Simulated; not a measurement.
# Band gap of MoSTe/WSe2 (heterobilayer) from density functionals to GW, part 2 of 2

Wanted: a ladder of band gaps for MoSTe/WSe2 (heterobilayer), from density functionals to G0W0.

Density functionals, hybrids and G0W0, plane waves, PAW. Known limits of the many-body steps: finite bands, screening cutoff and k mesh; no spin-orbit coupling in G0W0.

So far. Step 4 (HSE06 on the 6×6×1 mesh): Over mesh and listed points the gap is 0.865 eV, from k = (0.333, 0.333, 0.000) to k = (0.200, 0.200, 0.000). The least direct gap found is 1.013 eV, at k = (0.333, 0.333, 0.000). On the 6×6×1 mesh alone the same run gives 0.930 eV, so that mesh misses an edge of HSE06: 0.930 − 0.865 = +0.065 eV. HSE06 against LDA: 0.865 − 0.543 = +0.322 eV, with the same mesh, files and cutoff, and both edges at the same k points. The program's warnings for this run: metallic iterate.

In doubt: masses and optical values from hybrid runs of this build are listed as unsure, which bears on the screening that GW takes from such a start.

## (6) G0W0@HSE06, 6×6×1 mesh, 278 empty bands, screening to 45 eV, PAW set soft_1 files

This step: G0W0 on HSE06, plane waves, PAW; PAW set soft_1.

Input file input.yaml:

```yaml
crystal:
  lattice:
    - [3.2699375088, 0.0, 0.0]
    - [-1.6349687544, 2.8318489514, 0.0]
    - [0.0, 0.0, 43.9]
  atoms:
    - { symbol: Mo, position: [0.3333333333, 0.6666666667, 0.4252716979] }
    - { symbol: S, position: [0.6666666667, 0.3333333333, 0.4587684496] }
    - { symbol: Te, position: [0.6666666667, 0.3333333333, 0.3820193645] }
    - { symbol: W, position: [0.3333333333, 0.6666666667, 0.5802566344] }
    - { symbol: Se, position: [0.6666666667, 0.3333333333, 0.6179806355] }
    - { symbol: Se, position: [0.6666666667, 0.3333333333, 0.5424988879] }
  periodic: [true, true, false]
kpoints:
  mp_grid: { grid: [6, 6, 1] }
hamiltonian:
  xc: hse06
  pseudopotentials: { kind: paw, paw: { folder: soft_1 } }
scf:
  occupations: { method: fixed }
gw:
  n_empty_bands: 278
  ecut_chi: 45
  qp_bands: [v2, c2]
  qp_kpoints: band_edges
  screening: { model: contour_deformation }
```

Started as:

```bash
dft run input.yaml --threads 4 --pin off --max-ram 17510MiB --backend cpu --events-out ev --progress --plain --runs-dir out
```

Numbers of over 12 decimals in the logs are rounded to 6 here.

The program printed:

```text
[...]
Crystal: 6 atoms, lattice volume = 406.513 Å³
Basis set: ecut = 420 eV, 8091 PW (Γ)
Bands: 50, of which v1, the nominal top of the filled ones, is band 41 counted from 1 (40 counted from 0)
Symmetry: 6 space group operations
[...]
k-points: 7 of 36 (time reversal used)
[...]
1    42     -2.8475   -12.6310    -3.2633   -16.5209  0.7651    -2.2110    -2.2210  root
     1    43     -2.2649   -13.0906    -3.6375   -17.3296  0.7617    -1.6547    -1.6634  root
[...]
6    40     -5.8489   -18.2546     0.7114   -18.0076  0.7546    -5.3875    -5.3845  root
     6    41     -4.7095   -18.3864     0.7623   -17.9626  0.7709    -4.3724    -4.3710  root
     6    42     -3.6966   -15.4331    -3.3474   -19.5692  0.7484    -2.8938    -2.9080  root
     6    43     -2.7229   -13.0287    -3.5227   -17.1851  0.7596    -2.0798    -2.0893  root
[key lines of the parts left out:]
Free energy (F): -34176.206112 eV
Fermi energy:    -4.709540 eV
```

Run time: 9 min. Hardware: 4 threads of Arm Neoverse V2, shared host; peak memory 8 GiB; 34 min of CPU time.

This step gave:

```
bands summed                                    : 319
plane waves in the screening matrix             : 271
G0W0 gap over the corrected points              : 1.264 eV
k of the valence top                            : 0.3333, 0.3333, 0
k of the conduction bottom                      : 0.1667, 0.1667, 0
starting gap on the mesh                        : 0.9297 eV
Z at the valence top                            : 0.7709
Z at the conduction bottom                      : 0.7667
least direct G0W0 gap over the corrected points : 1.463 eV
```

Over all 7 irreducible mesh points the G0W0 gap is 1.264 eV, from k = (0.333, 0.333, 0.000) to k = (0.167, 0.167, 0.000). The HSE06 gap of this run on the mesh is 0.930 eV. The two states that bound the G0W0 gap lie that far apart at the start, so the correction of the gap is 1.264 − 0.930 = +0.334 eV. G0W0@HSE06 against G0W0@LDA with 640 bands: 1.264 − 1.139 = +0.125 eV. The runs also differ in empty bands (599 and 278) and screening cutoff (eV) (75.0 and 45), so how much of this comes from the start alone is not known. The program's warnings for this run: metallic iterate.

## (7) All levels together

Each gap is the least one over the points named; times are wall times on shared hosts, not benchmarks. A G0W0 time includes the run's own self-consistent start. Runs with listed points see these and the mesh alone, so an edge that moves elsewhere is missed. Rows marked * are further runs, not shown as steps, whose inputs differ from the G0W0 step on the same start in the columns given; solver thresholds can differ too.

```
     level   mesh       files, cutoff  bands summed, screening                         points  gap (eV)            valence top      conduction bottom  least direct gap (eV)     time
       LDA  6×6×1  soft_1 PAW, 420 eV                        -                  mesh and path     0.543  (0.333, 0.333, 0.000)  (0.200, 0.200, 0.000)                  0.677     11 s
   LDA+SOC  6×6×1  soft_1 PAW, 420 eV                        -         mesh and listed points     0.294  (0.333, 0.333, 0.000)  (0.200, 0.200, 0.000)                  0.419     47 s
     HSE06  6×6×1  soft_1 PAW, 420 eV                        -         mesh and listed points     0.865  (0.333, 0.333, 0.000)  (0.200, 0.200, 0.000)                  1.013  2.3 min
 G0W0@LDA*  6×6×1  soft_1 PAW, 420 eV               283, 41 eV  all 7 irreducible mesh points     1.120  (0.333, 0.333, 0.000)  (0.167, 0.167, 0.000)                  1.351  1.8 min
  G0W0@LDA  6×6×1  soft_1 PAW, 420 eV               640, 75 eV  all 7 irreducible mesh points     1.139  (0.333, 0.333, 0.000)  (0.167, 0.167, 0.000)                  1.339   11 min
G0W0@HSE06  6×6×1  soft_1 PAW, 420 eV               319, 45 eV  all 7 irreducible mesh points     1.264  (0.333, 0.333, 0.000)  (0.167, 0.167, 0.000)                  1.463    9 min
```

## (8) Results

* LDA, over mesh and path: 0.543 eV
* LDA+SOC, over mesh and listed points: 0.294 eV
* HSE06, over mesh and listed points: 0.865 eV
* G0W0@LDA (640 bands, 6×6×1), over all 7 irreducible mesh points: 1.139 eV
* G0W0@HSE06, over all 7 irreducible mesh points: 1.264 eV
* known limits: finite bands, screening cutoff and k mesh; no spin-orbit coupling in G0W0

What this shows: The rows run from 0.294 eV (LDA+SOC) to 1.264 eV (G0W0@HSE06). They differ in bands and screening cutoff of G0W0 and the points over which the gap was sought as well as in level, so only pairs that share these are like for like. LDA+SOC against LDA: 0.294 − 0.543 = −0.249 eV, with the same mesh, set of files (read in its fully relativistic form for the spin-orbit run) and cutoff, and both edges at the same k points. The spin-orbit run sees mesh and listed points alone, so its gap is an upper bound: the coupling can move an edge off these points, the more so as this crystal has no centre of inversion, and the change over the zone, its sign included where it is small, is not known. HSE06 against LDA: 0.865 − 0.543 = +0.322 eV, with the same mesh, files and cutoff, and both edges at the same k points. G0W0@LDA (640 bands, 6×6×1) moves the gap of its own start on the mesh by 1.139 − 0.587 = +0.552 eV, between the same two levels. Over mesh and path, LDA puts the conduction bottom at k = (0.200, 0.200, 0.000), where no G0W0 correction was computed. The G0W0 gap over the whole zone is therefore not known from this run; at its settings it can only be equal to or under the 1.139 eV found, and no correction is carried over from another point. For the start itself the gap is 0.543 eV over mesh and path and 0.587 eV on the mesh of the G0W0 run. G0W0@HSE06 moves the gap of its own start on the mesh by 1.264 − 0.930 = +0.334 eV, between the same two levels. Over mesh and listed points, HSE06 puts the conduction bottom at k = (0.200, 0.200, 0.000), where no G0W0 correction was computed. The G0W0 gap over the whole zone is therefore not known from this run; at its settings it can only be equal to or under the 1.264 eV found, and no correction is carried over from another point. For the start itself the gap is 0.865 eV over mesh and listed points and 0.930 eV on the mesh of the G0W0 run. What spin-orbit coupling does to the G0W0 levels was not computed, so no sum with the G0W0 gap is formed. For G0W0@LDA: from 283 bands and 41 eV to 640 bands and 75 eV the gap moves by 1.139 − 1.120 = +0.019 eV; bands and screening cutoff rise together, so their parts are not told apart. Two runs can't test a law of convergence, so the limit is not known. The other G0W0 rows are shown at one basis each (319 bands), so their distance from the limit is not known here. For G0W0@LDA (640 bands, 6×6×1): the program's warnings for this run: metallic iterate. For G0W0@HSE06: the program's warnings for this run: metallic iterate. For the further run with 283 bands on the 6×6×1 mesh, the program warns: metallic iterate. The G0W0 runs are scalar-relativistic. No pair of G0W0 runs that differ in the mesh alone is shown (6×6×1 is a supercell whose nearest images lie 20 Å apart), so the error from the mesh is not known here. G0W0 is shown with one set of atomic data (soft_1 PAW), so the error from the files is not known here.

[Paths, hosts, dates, memory and timing lines, banners, echoed tables and standing remarks are left out of the program output.]

[Logs are printed without paths, hosts, clocks, repeated set-up lines and the standing remarks that a program may print on its own settings, such as how far it seeks lower states.]

[Runs of the session that timed out or met a known fault of the program may be left out.]

[Cells called generated may have been cut or substituted from an entry of the Crystallography Open Database or the Materials Project.]

[Hosts, paths, dates, database ids (printed as entryN), source tags and the programs' standing remarks are cut or masked in the printed files.]
